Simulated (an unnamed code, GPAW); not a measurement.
# A 4-layer slab of Rh(110): work function by functional and basis, part 2 of 3

Wanted: work functions and dipole of a 4-layer slab of Rh(110), with the cost of each level.

GPAW 26.7.0 and the unnamed code; GPAW, PAW setups; slab in vacuum (the session's first sound run).

So far, upper work function (eV): step 2 (relaxation, PBE, GPAW) 4.64; step 4 (self-consistent run: xc = "revPBE") 4.49; step 5 (OptPBE vdW: xc = "optPBE-vdW", GPAW, PAW setups, GPAW) 4.85; step 6 (self-consistent run: xc = "RPBE") 4.47; step 7 (real-space grid: mode = "fd", PBE, GPAW) 4.64.

**8. Atomic orbitals: mode = "lcao"**

Atom-centred orbitals end a few angstrom from the surface, which tests how much the density's tail matters.

Input file run.py:

```python
import json
import numpy as np
from ase import Atoms
from gpaw import GPAW

slab = Atoms(
    ['Rh', 'Rh', 'Rh', 'Rh'],
    positions=[
        [1.90000, 1.34350, 7.00000],
        [0.00000, 0.00000, 8.34350],
        [1.90000, 1.34350, 9.72749],
        [-0.00000, 0.00000, 10.97571]],
    cell=[[3.8, 0.0, 0.0], [0.0, 2.68701, 0.0], [0.0, 0.0, 18.03051]],
    pbc=[True, True, False])

slab.calc = GPAW(mode='lcao', basis='dzp', h=0.18, xc='PBE', kpts={'size': (8, 12, 1), 'gamma': True},
                 occupations={'name': 'fermi-dirac', 'width': 0.1}, nbands='120%',
                 convergence={'density': 1e-05}, maxiter=200,
                 poissonsolver={'dipolelayer': 'xy'},
                 symmetry={'tolerance': 1e-3}, txt='slab.txt')
result = {}
energy = slab.get_potential_energy()
fermi = slab.calc.get_fermi_level()
v = slab.calc.get_electrostatic_potential().mean((0, 1)) - fermi
n = slab.calc.get_pseudo_density().mean((0, 1))
L = slab.cell[2, 2]
z = np.arange(len(v)) * L / len(v)
low, high = slab.positions[:, 2].min(), slab.positions[:, 2].max()
below, above = np.interp([low - 4.8, high + 4.8], z, v)
slopes = [np.interp(x, z, np.gradient(v, z)) for x in (low - 4.8, high + 4.8)]
eps = np.array([[slab.calc.get_eigenvalues(k, s) for k in range(len(slab.calc.get_ibz_k_points()))]
                for s in range(slab.calc.get_number_of_spins())]) - fermi
top, bottom = eps[eps < 0].max(), eps[eps > 0].min()
dipole = slab.get_dipole_moment()[2]
print(f'energy {energy:.4f} eV, Fermi level {fermi:.4f} eV, dipole {dipole:.5f} e A')
print(f'potential 4.8 A off the faces, from the Fermi level: lower {below:.4f} eV, upper {above:.4f} eV')
print(f'slope of the potential there: lower {slopes[0]:.5f}, upper {slopes[1]:.5f} eV/A')
print(f'nearest levels on the mesh: {top:.4f} and {bottom:.4f} eV')
print('magnetic moment', round(slab.get_magnetic_moment(), 3))
result.update(energy=energy, fermi=fermi, dipole=dipole, below=below, above=above, slopes=slopes, edges=[top, bottom],
              z=z.tolist(), v=v.tolist(), n=n.tolist(), positions=slab.positions.tolist(),
              forces=slab.get_forces(apply_constraint=False).tolist(), moments=slab.get_magnetic_moments().tolist())
json.dump(result, open('result.json', 'w'))
```

Started as:

```bash
OMP_NUM_THREADS=1 OPENBLAS_NUM_THREADS=1 python run.py
```

Numbers of over 12 decimals in the logs are rounded to 6 here.

Output:

```text
energy -24.6172 eV, Fermi level -4.6885 eV, dipole 0.00320 e A
potential 4.8 A off the faces, from the Fermi level: lower 4.7167 eV, upper 4.6600 eV
slope of the potential there: lower -0.00069, upper 0.00072 eV/A
nearest levels on the mesh: -0.0102 and 0.0074 eV
magnetic moment 0.0
```

Numbers from this step:

| Item | Value |
| --- | --- |
| dipole along the normal | 0.003196 e·Å |
| levels nearest the Fermi level on the mesh | -0.01018, 0.007427 eV from the Fermi level |
| upper work function | 4.660 eV |
| lower work function | 4.717 eV |

The electrostatic potential energy of an electron (without an applied field's), less the Fermi level, planar mean oscillates, so the rows of the table below give means over windows of 1 Å about each position, cut where the curve ends. Its maxima inside the range that stand out by 2 % of the span (Å: eV): 7.7: -7.77, 9.0: -7.51, 10.4: -9.62. Its minima: 7.0: -14.5, 8.4: -15.3, 9.7: -15.8, 10.9: -14.9.

Table of electrostatic potential energy of an electron (without an applied field's), less the Fermi level, planar mean by z; means over each step:

| z (Å) | electrostatic potential energy of an electron (without an applied field's), less the Fermi level, planar mean (eV) |
| --- | --- |
| 0 | 4.71 |
| 1 | 4.72 |
| 2 | 4.72 |
| 3 | 4.71 |
| 4 | 4.69 |
| 5 | 4.46 |
| 6 | 1.13 |
| 7 | -11.5 |
| 8 | -11.5 |
| 9 | -10.1 |
| 10 | -12.8 |
| 11 | -11.8 |
| 12 | 1.30 |
| 13 | 4.42 |
| 14 | 4.64 |
| 15 | 4.66 |
| 16 | 4.66 |
| 17 | 4.66 |

The upper face's work function is 4.660 eV, against 4.642 eV in the first plane-wave PBE run at this geometry.

**9. The ladder**

Results by setting:

| no. | run | upper work function (eV) | lower work function (eV) |
| --- | --- | --- | --- |
| 1 | pw | 4.642 | 4.705 |
| 2 | revPBE | 4.490 | 4.551 |
| 3 | optPBE vdW | 4.848 | 4.909 |
| 4 | RPBE | 4.471 | 4.532 |
| 5 | fd | 4.643 | 4.704 |
| 6 | lcao | 4.660 | 4.717 |

**10. A second plane-wave code**

A second program with its own datasets checks the number independently.

This step: unnamed-code plane waves; slab in vacuum with a dipole correction; PAW set soft_1 (unnamed code).

Input file input.yaml:

```yaml
crystal:
  lattice:
    - [3.8, 0.0, 0.0]
    - [0.0, 2.6870057685, 0.0]
    - [0.0, 0.0, 18.0305086528]
  atoms:
    - { symbol: Rh, position: [0.5, 0.4999989266, 0.3882308666] }
    - { symbol: Rh, position: [0.0, 0.0, 0.4627434622] }
    - { symbol: Rh, position: [0.5, 0.4999989266, 0.539501523] }
    - { symbol: Rh, position: [0.0, 0.0, 0.6087297544] }
kpoints:
  mp_grid: { grid: [8, 12, 1] }
hamiltonian:
  xc: pbe
  pseudopotentials: { kind: paw, paw: { folder: soft_1 } }
scf:
  occupations: { method: fermi_dirac, width: 0.1 }
efield:
  axis: 3
  dipole_correction: true
  ramp_width: 0.05
output:
  forces: true
  write_potential: true
  write_density: true
  volumetric_format: npy
  elf: true
```

Started as:

```bash
dft run input.yaml --threads 4 --pin off --max-ram 8192MiB --backend cpu --events-out ev --progress --plain --runs-dir out
```

Output:

```text
Warning: the atoms were moved onto the symmetric positions of the space group found under crystal.symmetry.tolerance 1.0e-5 (fractional; no operation is sought that the atoms, as they stand in a round, miss by more than twice it, and no atom is moved by as much as it), and the run uses the moved positions. Before a round's move an operation carried an atom to 2.88e-6 Å from where it should land, the largest such dist [...]
Engine: dft, aarch64-unknown-linux-gnu
Pseudopotentials: kind: paw
Pseudopotential: Rh, paw, valence charge 17, recommended cutoff 420 eV (normal), soft_1/Rh.paw
Functional definition: PBE
  parameter kappa = 0.804
  parameter beta = 0.066725
  exchange = pbe_x(kappa = kappa, mu = beta*pi^2/3)
  correlation = pbe_c(beta = beta)
Crystal: 4 atoms, lattice volume = 184.103 Å³
Basis set: ecut = 420 eV, 3601 PW (Γ), exchange–correlation on 54×36×250 points (8 copies of the dense FFT grid, shifted against one another)
Bands: 41, of which v1, the nominal top of the filled ones, is band 34 counted from 1 (33 counted from 0)
Symmetry: 4 space group operations
Space group: Pmm2 (ITA 25), of the structure as read, at distance tolerance 5.7e-5 Å
k-points: 35 of 96
Non-local potential: Rh, projectors of the file, l = 0: 3, l = 1: 2, l = 2: 2, l = 3: 1
PAW form: soft (Blöchl's): semilocal exchange-correlation on the pseudo side does not see the compensation charge
PAW one-centre angular grid: Rh, 590 points (default); XC on 64 Gauss nodes
Initial density: superposition of atomic densities (neutral atoms: chi_scale 0, normalization atom)
Initial wavefunctions: pseudopotential atomic-orbital guess
Functional: x = pbe(κ = 0.804, μ = 0.219515), c = pbe(β = 0.066725)
SCF iter   1: F=—  HF=-25610.339537 eV  |F-HF|=—  |Δ(HF+E_count)|=         —  Δρ=5.07e-2  dr2=6.30e0  ethr=3.10e-3  p=0.000 e·Å  D=1.64e-5 V/Å  ΔV_dip=-0.00 eV  dr2_dipole=7.95e-3  V_vac-E_F(+/−)=5.70/5.70 eV  ⟨swp⟩=8.2  Hψ=6295  notcnv=0
efield: sawtooth ramp at fractional position 0.9735 (placed from the atoms, in the widest stretch of the axis that holds none; the zero of the levels goes with the place), width 0.0500; the density the first Hamiltonian is built on has a dipole p = 0.000 e·Å; the dipole correction subtracts the counter field D = 1.64e-5 V/Å, which shifts the + side's vacuum level by -0.00 eV against the − side's; the planar-averaged density in the ramp window peaks in size at 3.3e-5 e/Å³
preconditioner: auto → LDOS  [metal: Δε(μ)=0.006 eV  Ē_g=5.172 eV  σ=0.100 eV  W_gap=0.01  n_scr=30 (ndim 8)  ℏωp=16.4 eV  f_vac=0.599  D(μ)=8.57/eV (n_scr^D=72)  β→1.0]
SCF iter   2: F=—  HF=-25611.259393 eV  |F-HF|=—  |Δ(HF+E_count)|=   9.20e-1  Δρ=6.34e-2  dr2=9.10e0  ethr=3.10e-3  p=0.005 e·Å  D=4.69e-3 V/Å  ΔV_dip=-0.08 eV  dr2_dipole=4.16e-3  V_vac-E_F(+/−)=4.75/4.83 eV  ⟨swp⟩=3.5  Hψ=4031  notcnv=0  defer=3
SCF iter   3: F=—  HF=-25608.682033 eV  |F-HF|=—  |Δ(HF+E_count)|=    2.58e0  Δρ=1.16e-2  dr2=2.11e-1  ethr=3.10e-3  p=0.003 e·Å  D=2.56e-3 V/Å  ΔV_dip=-0.05 eV  dr2_dipole=1.56e-3  V_vac-E_F(+/−)=4.99/5.04 eV  ⟨swp⟩=2.5  Hψ=3188  notcnv=0  defer=6
SCF iter   4: F=—  HF=-25608.619804 eV  |F-HF|=—  |Δ(HF+E_count)|=   6.22e-2  Δρ=2.64e-3  dr2=1.91e-2  ethr=3.11e-4  p=0.004 e·Å  D=3.58e-3 V/Å  ΔV_dip=-0.06 eV  dr2_dipole=4.04e-5  V_vac-E_F(+/−)=4.82/4.89 eV  ⟨swp⟩=3.0  Hψ=3518  notcnv=0  defer=6
SCF iter   5: F=—  HF=-25608.617696 eV  |F-HF|=—  |Δ(HF+E_count)|=   2.11e-3  Δρ=9.93e-4  dr2=5.11e-3  ethr=2.80e-5  p=0.003 e·Å  D=3.31e-3 V/Å  ΔV_dip=-0.06 eV  dr2_dipole=9.04e-6  V_vac-E_F(+/−)=4.74/4.80 eV  ⟨swp⟩=2.0  Hψ=2147  notcnv=0  defer=6
SCF iter   6: F=—  HF=-25608.617647 eV  |F-HF|=—  |Δ(HF+E_count)|=   4.92e-5  Δρ=3.94e-4  dr2=5.23e-4  ethr=7.51e-6  p=0.004 e·Å  D=3.46e-3 V/Å  ΔV_dip=-0.06 eV  dr2_dipole=2.24e-7  V_vac-E_F(+/−)=4.68/4.74 eV  ⟨swp⟩=2.1  Hψ=2088  notcnv=0  defer=6
SCF iter   7: F=—  HF=-25608.617576 eV  |F-HF|=—  |Δ(HF+E_count)|=   7.02e-5  Δρ=1.40e-4  dr2=3.88e-5  ethr=7.70e-7  p=0.003 e·Å  D=3.37e-3 V/Å  ΔV_dip=-0.06 eV  dr2_dipole=6.76e-8  V_vac-E_F(+/−)=4.66/4.72 eV  ⟨swp⟩=2.1  Hψ=2109  notcnv=0  defer=6
SCF iter   8: F=—  HF=-25608.617444 eV  |F-HF|=—  |Δ(HF+E_count)|=   1.32e-4  Δρ=3.70e-5  dr2=4.17e-6  ethr=5.71e-8  p=0.003 e·Å  D=3.40e-3 V/Å  ΔV_dip=-0.06 eV  dr2_dipole=4.57e-7  V_vac-E_F(+/−)=4.66/4.72 eV  ⟨swp⟩=2.9  Hψ=3112  notcnv=0  defer=6
SCF iter   9: F=—  HF=-25608.617446 eV  |F-HF|=—  |Δ(HF+E_count)|=   2.17e-6  Δρ=1.53e-5  dr2=5.18e-7  ethr=6.14e-9  p=0.003 e·Å  D=3.39e-3 V/Å  ΔV_dip=-0.06 eV  dr2_dipole=1.74e-8  V_vac-E_F(+/−)=4.66/4.72 eV  ⟨swp⟩=2.1  Hψ=1990  notcnv=0  defer=6
SCF iter  10: F=-25608.617446 eV  HF=-25608.617446 eV  |F-HF|=6.92e-8  |Δ(HF+E_count)|=   1.89e-7  Δρ=4.63e-6  dr2=9.71e-8  ethr=1.47e-10  p=0.003 e·Å  D=3.39e-3 V/Å  ΔV_dip=-0.06 eV  dr2_dipole=1.02e-8  V_vac-E_F(+/−)=4.66/4.72 eV  ⟨swp⟩=15.9  Hψ=12096  notcnv=0
SCF 1 converged in 10 iterations: F = -25608.617446 eV  dr2 = 9.71e-8
  greatest PAW one-centre occupation: 1.000 electrons in one spin orbital (limit 2), on the Rh atom at site 2 (counted from 0), in its partial waves of l = 0
WARN: The output density's exchange-correlation potential varies sharply where the density is thin. Do not read a vacuum level from v_tot or v_xc, or from such a field of the output density. On a cell that repeats whose density bears no net charge and no dipole along the vacuum's axis use v_es (v_loc + v_h of the components); under efield.dipole_correction with no amplitude use v_es + v_field, which holds any externa [...]
SCF converged after 10 iterations
Free energy (F): -25608.617446 eV
Harris-Foulkes:  -25608.617446 eV  (|F-HF|=6.92e-8)
Internal energy: -25608.318298 eV  (E = F + TS)
E sigma→0 (E₀):  -25608.467872 eV
Entropy (-TS):   -0.299148 eV (-74.787 meV/atom)
Fermi energy:    3.404143 eV
Dipole field:    D = 0.003533 V/Å  (p = 0.003594 e·Å, saw-weighted, corrected)
Work function:   Φ+ = 4.6576 eV   Φ− = 4.7212 eV
Levels:          The Fermi level and band energies are counted from a zero that moves with the ramp; work functions are not
--- Per-component energies (eV) ---
  E_band       = -1599.280649
  E_kinetic    = 2142.036899
  E_local      = -67813.288503  (includes V_loc(G=0)·N_el)
  E_nonlocal   = 1198.572508
  E_hartree    = 32517.671234
  E_xc         = -801.181352
  E_vxc        = -1004.581479  (∫ρ·V_xc dr)
  E_paw        = -14414.711039  (= ΣΔE_a)
  E_vpaw       = -1157.369056  (= ΣTr[D̂ρ^β])
  E_aug_tail   = 0.000271  (compensation charges beyond the density's cutoff)
  E_efield     = 0.000006  (sawtooth field / dipole correction)
  E_vefield    = -0.005710  (∫n·V_field dr)
  E_ewald      = 21562.581679
  E_smearing   = -0.299148  (= −TS)
  E_closure    = 0.000000  (closes the sum)
  Σ components = -25608.617446   (vs F -25608.617446, Δ=0.00e0)
--- Forces (eV/Å), atoms counted from 1 ---
  atom   1  Rh    -0.00000000     0.00000000     0.64892767
  atom   2  Rh     0.00000000     0.00000000    -0.50957082
  atom   3  Rh    -0.00000000     0.00000000    -0.05742873
  atom   4  Rh     0.00000000     0.00000000    -0.08201769
  max |Σ_I F_I| component: 8.96e-5 eV/Å
--- Band table (eV; the first three rows and the last of 35) ---
  k-point 0: bands = [... 30 lower, 2.1631, 2.5039, 2.9708, 3.0268, 3.3401, 3.5941, 3.7104, 4.3236, ... 3 higher]
  k-point 1: bands = [... 30 lower, 2.2929, 2.6192, 2.6756, 3.0249, 3.3192, 3.5820, 3.9079, 4.0619, ... 3 higher]
  k-point 2: bands = [... 30 lower, 2.4861, 2.6007, 2.8405, 2.8502, 3.3298, 3.5673, 3.6906, 4.2169, ... 3 higher]
  k-point 34: bands = [... 30 lower, 2.8136, 2.8290, 4.0007, 4.0152, 4.0693, 4.0986, 6.1008, 6.1081, ... 3 higher]
```

Elapsed: 11 s, on 4 threads; peak memory 0.61 GiB; 42 s of CPU time.

Numbers from this step:

```
free energy             : -25608.6174 eV
smearing term TS        : 0.2991 eV
symmetry operations     : 4
upper work function     : 4.658 eV
lower work function     : 4.721 eV
dipole along the normal : 0.003594 e·Å
dipole field            : 0.003533 V/Å
vacuum level above      : 8.062 eV
vacuum level below      : 8.125 eV
```

The electrostatic potential energy of an electron (with the applied field's), less the Fermi level, planar mean oscillates, so the rows of the table below give means over windows of 0.5 Å about each position, cut where the curve ends. Its maxima inside the range that stand out by 2 % of the span (Å: eV): 7.64: -10.4, 9.09: -10.1, 10.39: -12.6. Its minima: 7.07: -13.6, 8.37: -14.3, 9.81: -14.5, 10.96: -13.9.

Table of electrostatic potential energy of an electron (with the applied field's), less the Fermi level, planar mean by z; means over each step:

z (Å), electrostatic potential energy of an electron (with the applied field's), less the Fermi level, planar mean (eV) and a bar from the least value:
```
      0.0        4.7 ##############################
      0.5        4.7 ##############################
      1.0        4.7 ##############################
      1.5        4.7 ##############################
      2.0        4.7 ##############################
      2.5        4.7 ##############################
      3.0        4.7 ##############################
      3.5        4.7 ##############################
      4.0        4.7 ##############################
      4.5        4.7 ##############################
      5.0        4.5 ##############################
      5.5        3.9 #############################
      6.0        1.4 #########################
      6.5       -6.7 ###########
      7.0      -12.9 #
      7.5      -11.2 ####
      8.0      -12.3 ##
      8.5      -13.3 #
      9.0      -10.5 #####
      9.5      -13.1 #
     10.0      -13.6 
     10.5      -12.8 #
     11.0      -13.2 #
     11.5       -6.3 ############
     12.0        1.6 #########################
     12.5        3.9 #############################
     13.0        4.4 ##############################
     13.5        4.6 ##############################
     14.0        4.6 ##############################
     14.5        4.7 ##############################
     15.0        4.7 ##############################
     15.5        4.7 ##############################
     16.0        4.7 ##############################
     16.5        4.7 ##############################
     17.0        4.7 ##############################
     17.5        4.7 ##############################
```

The valence density, planar mean oscillates, so the rows of the table below give means over windows of 1.3 Å about each position, cut where the curve ends. Its maxima inside the range that stand out by 2 % of the span (Å: e/Å³): 7.1: 1.57, 8.4: 1.62, 9.7: 1.62, 11.0: 1.60. Its minima: 7.6: 0.831, 9.1: 0.778, 10.4: 0.994.

Valence density, planar mean against z; means over each step:

| z (Å) | valence density, planar mean (e/Å³) |
| --- | --- |
| 3.25 | 1.4e-4 |
| 4.55 | 0.00359 |
| 5.85 | 0.166 |
| 7.15 | 1.20 |
| 8.45 | 1.23 |
| 9.75 | 1.28 |
| 11.05 | 1.17 |
| 12.35 | 0.0760 |
| 13.65 | 0.00200 |
| 14.95 | 7.7e-5 |

Force by atom:

| atom | x (eV/Å) | y (eV/Å) | z (eV/Å) | size |
| --- | --- | --- | --- | --- |
| Rh1 | 0.000 | 0.000 | 0.649 | 0.649 |
| Rh2 | 0.000 | 0.000 | -0.510 | 0.510 |
| Rh3 | 0.000 | 0.000 | -0.057 | 0.057 |
| Rh4 | 0.000 | 0.000 | -0.082 | 0.082 |

(Continued in part 3 of 3.)

[Logs are printed without paths, hosts, clocks, repeated set-up lines and the standing remarks that a program may print on its own settings, such as how far it seeks lower states.]

[Hosts, paths, dates, database ids (printed as entryN), source tags and the programs' standing remarks are cut or masked in the printed files.]
